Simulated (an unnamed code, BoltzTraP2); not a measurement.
# Band extrema and thermoelectric coefficients of LiTlI2 (invented, CuAu-ordered zincblende type)

How do electrons and holes move in LiTlI2 (invented, CuAu-ordered zincblende type)? Find the band edges, their curvature and the transport coefficients against doping.

Method: DFT LDA, scalar-relativistic, plane waves, PAW, in the unnamed code.

## Step 1: The structure

The structure is tetragonal, space group P-4m2 (No. 115). The conventional cell has a = 4.615 Å, b = 4.615 Å, c = 6.527 Å, α = 90.00°, β = 90.00°, γ = 90.00°. Li has 4 I at 2.83 Å nearest. Tl has 4 I at 2.83 Å nearest. Nearest to I lie 2 Li at 2.83 Å and 2 Tl at 2.83 Å. Farther neighbours and most contacts between anions are not listed.

## Step 2: A first look on a coarse mesh

A cheap first run: it tells metal from semiconductor and sets the mesh and the occupations of what follows.

File input.yaml:

```yaml
crystal:
  lattice:
    - [4.61517, 0.0, 0.0]
    - [0.0, 4.61517, 0.0]
    - [0.0, 0.0, 6.52683]
  atoms:
    - { symbol: Li, position: [0.0, 0.0, 0.0] }
    - { symbol: Tl, position: [0.5, 0.5, 0.5] }
    - { symbol: I, position: [0.0, 0.5, 0.25] }
    - { symbol: I, position: [0.5, 0.0, 0.75] }
kpoints:
  mp_grid: { grid: [4, 4, 4] }
hamiltonian:
  xc: lda
scf:
  occupations: { method: gaussian, width: 0.1 }
output:
  forces: true
  stress: true
  eigenvalues: true
```

Command:

```
$ dft run input.yaml --threads 2 --pin off --max-ram 5120MiB --backend cpu --events-out ev --progress --plain --runs-dir out
```

Numbers of over 12 decimals in the logs are rounded to 6 here.

The program printed:

```text
Engine: dft, aarch64-unknown-linux-gnu
Pseudopotentials: kind: paw
Pseudopotential: Li, paw, valence charge 3, recommended cutoff 420 eV (normal), Li.paw
Pseudopotential: Tl, paw, valence charge 13, recommended cutoff 420 eV (normal), Tl.paw
Pseudopotential: I, paw, valence charge 17, recommended cutoff 420 eV (normal), I.paw
Functional definition: SPW92
  exchange = slater_x
  correlation = pw_c
Crystal: 4 atoms, lattice volume = 139.020 Å³
Basis set: ecut = 420 eV, 2725 PW (Γ)
Bands: 30, of which v1, the nominal top of the filled ones, is band 25 counted from 1 (24 counted from 0)
Symmetry: 8 space group operations
Space group: P-4m2 (ITA 115), of the structure as read, at distance tolerance 5.2e-5 Å
k-points: 18 of 64 (time reversal used)
Non-local potential: Li, projectors of the file, l = 0: 3, l = 1: 2, l = 2: 1
Non-local potential: Tl, projectors of the file, l = 0: 2, l = 1: 2, l = 2: 2, l = 3: 1
Non-local potential: I, projectors of the file, l = 0: 2, l = 1: 2, l = 2: 2, l = 3: 2
PAW form: soft (Blöchl's): semilocal exchange-correlation on the pseudo side does not see the compensation charge
PAW frozen core: Tl, regenerated for the run's functional, and the local potential with it (the file was generated under x = pbe(κ = 0.804, μ = 0.219515), c = pbe(β = 0.066725))
PAW frozen core: I, regenerated for the run's functional, and the local potential with it (the file was generated under x = pbe(κ = 0.804, μ = 0.219515), c = pbe(β = 0.066725))
PAW one-centre angular grid: Li, 110 points (default); XC on 64 Gauss nodes
PAW one-centre angular grid: Tl, 590 points (default); XC on 64 Gauss nodes
PAW one-centre angular grid: I, 590 points (default); XC on 64 Gauss nodes
Initial density: superposition of atomic densities (neutral atoms: chi_scale 0, normalization atom), corrected by the library's trained network
Initial wavefunctions: pseudopotential atomic-orbital guess
Functional: x = slater, c = lda
SCF iter   1: F=—  HF=-26061.608437 eV  |F-HF|=—  |Δ(HF+E_count)|=         —  Δρ=4.30e-3  dr2=1.44e-2  ethr=1.77e-3  ⟨swp⟩=6.7  Hψ=2413  notcnv=0
preconditioner: auto → Resta (q_TF=auto, 2.301 Å⁻¹)  ε∞=3.2  [insulator: Δε(μ)=0.570 eV  Ē_g=11.285 eV  σ=0.100 eV  W_gap=1.00  n_scr=28 (ndim 8)  ℏωp=16.7 eV  f_vac=0.159  D(μ)=0.00/eV (n_scr^D=0)  ε∞_Penn≈3.2]
SCF iter   2: F=—  HF=-26061.602622 eV  |F-HF|=—  |Δ(HF+E_count)|=   5.81e-3  Δρ=2.01e-3  dr2=2.52e-3  ethr=2.87e-5  ⟨swp⟩=2.0  Hψ=1143  notcnv=0
SCF iter   3: F=—  HF=-26061.601929 eV  |F-HF|=—  |Δ(HF+E_count)|=   6.93e-4  Δρ=3.56e-4  dr2=1.39e-4  ethr=5.05e-6  ⟨swp⟩=2.0  Hψ=920  notcnv=0
SCF iter   4: F=—  HF=-26061.601947 eV  |F-HF|=—  |Δ(HF+E_count)|=   1.78e-5  Δρ=1.03e-4  dr2=1.79e-5  ethr=2.79e-7  ⟨swp⟩=2.1  Hψ=670  notcnv=0
SCF iter   5: F=—  HF=-26061.601952 eV  |F-HF|=—  |Δ(HF+E_count)|=   4.62e-6  Δρ=2.07e-5  dr2=7.65e-7  ethr=3.57e-8  ⟨swp⟩=2.6  Hψ=923  notcnv=0
SCF iter   6: F=-26061.601952 eV  HF=-26061.601952 eV  |F-HF|=4.40e-8  |Δ(HF+E_count)|=   4.41e-7  Δρ=5.06e-6  dr2=6.37e-8  ethr=2.00e-10  ⟨swp⟩=10.2  Hψ=2615  notcnv=0
SCF 1 converged in 6 iterations: F = -26061.601952 eV  dr2 = 6.37e-8
  greatest PAW one-centre occupation: 1.000 electrons in one spin orbital (limit 2), on the I atom at site 3 (counted from 0), in its partial waves of l = 2
SCF converged after 6 iterations
Free energy (F): -26061.601952 eV
Harris-Foulkes:  -26061.601952 eV  (|F-HF|=4.40e-8)
Internal energy: -26061.601951 eV  (E = F + TS)
E sigma→0 (E₀):  -26061.601952 eV
Entropy (-TS):   -0.000001 eV (-0.000 meV/atom)
Fermi energy:    6.770130 eV
--- Per-component energies (eV) ---
  E_band       = -926.977769
  E_kinetic    = 741.021713
  E_local      = -5841.781234  (includes V_loc(G=0)·N_el)
  E_nonlocal   = 118.150234
  E_hartree    = 2798.426837
  E_xc         = -498.654764
  E_vxc        = -419.724106  (∫ρ·V_xc dr)
  E_paw        = -19203.912430  (= ΣΔE_a)
  E_vpaw       = -1121.512777  (= ΣTr[D̂ρ^β])
  E_aug_tail   = 0.000122  (compensation charges beyond the density's cutoff)
  E_ewald      = -4176.273298
  E_core_change = 1.420869  (= ΣΔE_core)
  E_smearing   = -0.000001  (= −TS)
  E_closure    = 0.000000  (closes the sum)
  Σ components = -26061.601952   (vs F -26061.601952, Δ=0.00e0)
--- Forces (eV/Å), atoms counted from 1 ---
  atom   1  Li    -0.00000000     0.00000000     0.00000000
  atom   2  Tl     0.00000000    -0.00000000    -0.00000000
  atom   3  I     -0.00000000     0.00000000    -2.44837277
  atom   4  I     -0.00000000     0.00000000     2.44837277
  max |Σ_I F_I| component: 4.44e-16 eV/Å
--- Stress (GPa, compression-positive) ---
        7.697653       0.000000       0.000000
        0.000000       7.697653       0.000000
        0.000000       0.000000       7.587775
  P = ⅓ Tr σ = 7.6610 GPa (76.610 kbar)
--- Band table (eV; the first three rows and the last of 18) ---
  k-point 0: bands = [... 21 lower, 3.3183, 3.3319, 3.3319, 4.1129, 7.0508, 8.1971, 9.1818, 9.1818, ... 1 higher]
  k-point 1: bands = [... 21 lower, 2.7230, 3.1473, 3.1473, 4.7713, 7.1793, 8.2480, 9.3987, 9.5431, ... 1 higher]
  k-point 2: bands = [... 21 lower, 2.3594, 2.9015, 2.9015, 5.2229, 7.2584, 8.3151, 9.6067, 10.1274, ... 1 higher]
  k-point 17: bands = [... 21 lower, 1.8834, 1.9284, 1.9695, 6.4894, 8.8056, 8.8056, 10.0362, 10.0362, ... 1 higher]
```

Run time: 3.3 s. Hardware: 2 threads of Arm Neoverse V2, shared host; peak memory 0.35 GiB.

A gap read on the k-mesh alone can miss the band edges.

Numbers from this step:

```
free energy                         : -26061.6020 eV
pressure                            : 7.661 GPa
energy per atom                     : -6515.4005 eV
volume per atom                     : 34.76 Å³
VBM k                               : -0.5, -0.5, -0.5
CBM k                               : 0, 0, 0
gap on the ground-state mesh        : 0.5614 eV
direct gap on the ground-state mesh : 1.702 eV
```

Force by atom:

```tsv
atom	x (eV/Å)	y (eV/Å)	z (eV/Å)	size
Li1	0.00	0.00	0.00	0.00
Tl2	0.00	0.00	0.00	0.00
I3	0.00	0.00	-2.45	2.45
I4	0.00	0.00	2.45	2.45
```

The cell starts compressed (7.7 GPa), and the mesh shows a gap of 0.56 eV.

## Step 3: Rough relaxation

The start is far from rest, so a rough relaxation on the coarse mesh comes first.

Edit input.yaml of step 2 so:

```diff
@@ -20 +20,6 @@
   eigenvalues: true
+relax:
+  adjacent_minimum: "off"
+  f_tol: 0.05
+  max_steps: 80
+  cell: { stress_tol: 0.5 }
```

The program printed:

```text
[...]
Crystal: 4 atoms, lattice volume = 139.020 Å³
Basis set: ecut = 420 eV, 2725 PW (Γ)
Bands: 30, of which v1, the nominal top of the filled ones, is band 25 counted from 1 (24 counted from 0)
Symmetry: 8 space group operations
[...]
k-points: 18 of 64 (time reversal used)
[...]
SCF iter   1: F=—  HF=-26061.608437 eV  |F-HF|=—  |Δ(HF+E_count)|=         —  Δρ=4.30e-3  dr2=1.44e-2  ethr=1.77e-3  ⟨swp⟩=6.7  Hψ=2413  notcnv=0
[...]
SCF iter   6: F=-26061.601952 eV  HF=-26061.601952 eV  |F-HF|=4.40e-8  |Δ(HF+E_count)|=   4.41e-7  Δρ=5.06e-6  dr2=6.37e-8  ethr=2.00e-10  ⟨swp⟩=10.1  Hψ=2621  notcnv=0
SCF 1 converged in 6 iterations: F = -26061.601952 eV  dr2 = 6.37e-8
[...]
relax step   1: F+E_penalty+E_count = -26061.60195209 eV  Δ(F+E_penalty+E_count) = +0.000e0 eV  max|allowed force component| = 2.448e0 eV/Å  Δτ_max = 0.0000 Å  P = +7.661 GPa  Ω = 139.020 Å³  (6 SCF iters, dr2 threshold 1.00e-7 eV, accepted)
Crystal: 4 atoms, lattice volume = 147.113 Å³
Basis set: ecut = 420 eV, 2887 PW (Γ)
[...]
iter 1 solved again at ethr=6.89e-5 eV; its pass at ethr=3.10e-3 eV (dr2=3.44e-2 eV) is discarded
[...]
SCF iter   6: F=-26062.577518 eV  HF=-26062.577518 eV  |F-HF|=2.16e-8  |Δ(HF+E_count)|=   5.73e-7  Δρ=8.49e-6  dr2=1.18e-7  ethr=8.00e-10  ⟨swp⟩=8.6  Hψ=2816  notcnv=0
SCF 2 converged in 6 iterations: F = -26062.577518 eV  dr2 = 1.18e-7
[...]
relax step   2: F+E_penalty+E_count = -26062.57751765 eV  Δ(F+E_penalty+E_count) = -9.756e-1 eV  max|allowed force component| = 1.179e0 eV/Å  Δτ_max = 0.1964 Å  P = +3.406 GPa  Ω = 147.113 Å³  energy of the carried Pulay correction = -1.358e-3 eV  (6 SCF iters, dr2 threshold 4.00e-7 eV, accepted)
Crystal: 4 atoms, lattice volume = 153.179 Å³
Basis set: ecut = 420 eV, 2983 PW (Γ)
[...]
SCF iter   6: F=-26062.954139 eV  HF=-26062.954139 eV  |F-HF|=1.31e-7  |Δ(HF+E_count)|=   6.01e-7  Δρ=9.04e-6  dr2=2.32e-7  ethr=8.00e-10  ⟨swp⟩=8.4  Hψ=2738  notcnv=0
SCF 3 converged in 6 iterations: F = -26062.954139 eV  dr2 = 2.32e-7
relax step   3: F+E_penalty+E_count = -26062.95413877 eV  Δ(F+E_penalty+E_count) = -3.766e-1 eV  max|allowed force component| = 2.278e-1 eV/Å  Δτ_max = 0.1905 Å  P = +1.149 GPa  Ω = 153.179 Å³  energy of the carried Pulay correction = -2.297e-3 eV  (6 SCF iters, dr2 threshold 4.00e-7 eV, accepted)
[...]
relax step   4: F+E_penalty+E_count = -26062.99409108 eV  Δ(F+E_penalty+E_count) = -3.995e-2 eV  max|allowed force component| = 2.022e-3 eV/Å  Δτ_max = 0.0351 Å  P = +0.263 GPa  Ω = 158.787 Å³  energy of the carried Pulay correction = -3.112e-3 eV  (6 SCF iters, dr2 threshold 4.00e-7 eV, accepted)
[...]
SCF iter   5: F=-26062.996377 eV  HF=-26062.996377 eV  |F-HF|=1.35e-10  |Δ(HF+E_count)|=  9.42e-10  Δρ=3.09e-7  dr2=3.11e-10  ethr=2.72e-12  ⟨swp⟩=2.8  Hψ=1843  notcnv=0
SCF 5 converged in 5 iterations: F = -26062.996377 eV  dr2 = 3.11e-10
relax step   5: F+E_penalty+E_count = -26062.99637736 eV  Δ(F+E_penalty+E_count) = -2.286e-3 eV  max|allowed force component| = 1.742e-3 eV/Å  Δτ_max = 0.0000 Å  P = +0.257 GPa  Ω = 158.787 Å³  stress off target by 4.39e-1 GPa  SCF on the basis re-selected at this cell (its energy is not comparable with the rows above)  (5 SCF iters)
basis re-selected at this cell: Δ(F+E_penalty+E_count) = -2.286e-3 eV, ΔP = -0.005 GPa vs the last step (what re-selecting the basis moved, of the pressure what is left beyond the Pulay correction that the steps carried, after the strain that the cell walked since its last selection, with what the two solves' SCF thresholds leave and, on support functions, any second-order correction that the steps lacked; it is no measure of the basis error at this ecutwfc). The dense FFT grid was sized anew with the basis: this SCF ran on 32×32×48 points, the steps before it on 32×32×45, so part of this shift can come from that change (see relax.cell in the input reference). [rest of the remark cut]
SCF converged after 5 iterations
Free energy (F): -26062.996377 eV
[...]
Internal energy: -26062.996377 eV  (E = F + TS)
E sigma→0 (E₀):  -26062.996377 eV
Fermi energy:    4.512599 eV
[...]
--- Forces (eV/Å), atoms counted from 1 ---
  atom   1  Li     0.00000000    -0.00000000    -0.00000000
  atom   2  Tl    -0.00000000     0.00000000     0.00000000
  atom   3  I      0.00000000    -0.00000000    -0.00174182
  atom   4  I      0.00000000    -0.00000000     0.00174182
  max |Σ_I F_I| component: 7.46e-17 eV/Å
--- Stress (GPa, compression-positive) ---
        0.166547      -0.000000      -0.000000
       -0.000000       0.166547       0.000000
       -0.000000       0.000000       0.439121
  P = ⅓ Tr σ = 0.2574 GPa (2.574 kbar)
--- Band table (eV; the first three rows and the last of 18) ---
  k-point 0: bands = [... 21 lower, 1.8025, 2.1859, 2.3249, 2.3249, 6.5162, 7.3508, 7.3508, 7.4128, ... 1 higher]
  k-point 1: bands = [... 21 lower, 1.3026, 2.2049, 2.2049, 2.8183, 6.3354, 7.3316, 7.5373, 7.5373, ... 1 higher]
  k-point 2: bands = [... 21 lower, 1.4012, 2.0631, 2.0631, 3.2521, 6.0091, 7.3637, 7.7496, 7.7496, ... 1 higher]
  k-point 17: bands = [... 21 lower, 1.1402, 1.1402, 1.2946, 3.4254, 6.6186, 6.6186, 7.9826, 8.4956, ... 1 higher]
--- Relaxed structure (4 steps of the walk, 4 accepted, 1 SCFs on fresh bases) ---
  F+E_penalty+E_count = -26062.99637736 eV   max|allowed force component| = 1.742e-3 eV/Å   (the final SCF, on the basis selected at the relaxed cell)
  cell:  # Å, volume = 158.7868 Å³
    - [4.725610, 0, -2.258759185576552e-18]
    - [0, 4.725610, 0]
    - [-3.1943649345954105e-18, 0, 7.110475]
  atoms:
    - { symbol: Li, position: [0, 0, 0] }
    - { symbol: Tl, position: [0.5, 0.5, 0.500000] }
    - { symbol: I, position: [2.5378952942044862e-18, 0.5, 0.185344] }
    - { symbol: I, position: [0.5, 0, 0.814656] }
```

Wall time 18 s (2 threads); peak memory 0.39 GiB.

The steps of the relaxation:

```tsv
step	energy less that of the first step (eV)	largest force component (eV/Å)	pressure (GPa)	volume (Å³)
1	0.0000	2.4484	7.66	139.02
2	-0.9756	1.1793	3.41	147.11
3	-1.3522	0.2278	1.15	153.18
4	-1.3921	0.0020	0.26	158.79
5*	-1.3944	0.0017	0.26	158.79
```

Relaxation steps marked * repeat the geometry before them on a plane-wave basis chosen anew for their cell, so energy and pressure can jump there.

The run keeps the 8 symmetry operations that it works with, so distortions that break them were not tested.

```tsv
conventional cell, symmetrised	before	after	change
a (Å)	4.615	4.726	+2.4 %
b (Å)	4.615	4.726	+2.4 %
c (Å)	6.527	7.110	+8.9 %
volume (Å³/atom)	34.76	39.70	+14.2 %
```

The atoms that moved most (Å, as changes of fractional coordinates times the final cell):

```tsv
atom	dx	dy	dz	length
I4	0.000	0.000	0.460	0.460
I3	0.000	0.000	-0.460	0.460
```

Numbers from this step:

```
free energy                         : -26062.9964 eV
pressure                            : 0.2574 GPa
energy per atom                     : -6515.7491 eV
volume per atom                     : 39.70 Å³
CBM k                               : -0.5, -0.5, 0
gap on the ground-state mesh        : 2.178 eV
direct gap on the ground-state mesh : 2.757 eV
```

The relaxation ends with a largest force component of 0.0017 eV/Å and a pressure of 0.26 GPa.

(Continued in part 2 of 3.)

[Launcher and loader lines and one remark on files are left out of these logs.]

[Logs are printed without paths, hosts, clocks, repeated set-up lines and the standing remarks that a program may print on its own settings, such as how far it seeks lower states.]

[Hosts, paths, dates, database ids (printed as entryN), source tags and the programs' standing remarks are cut or masked in the printed files.]
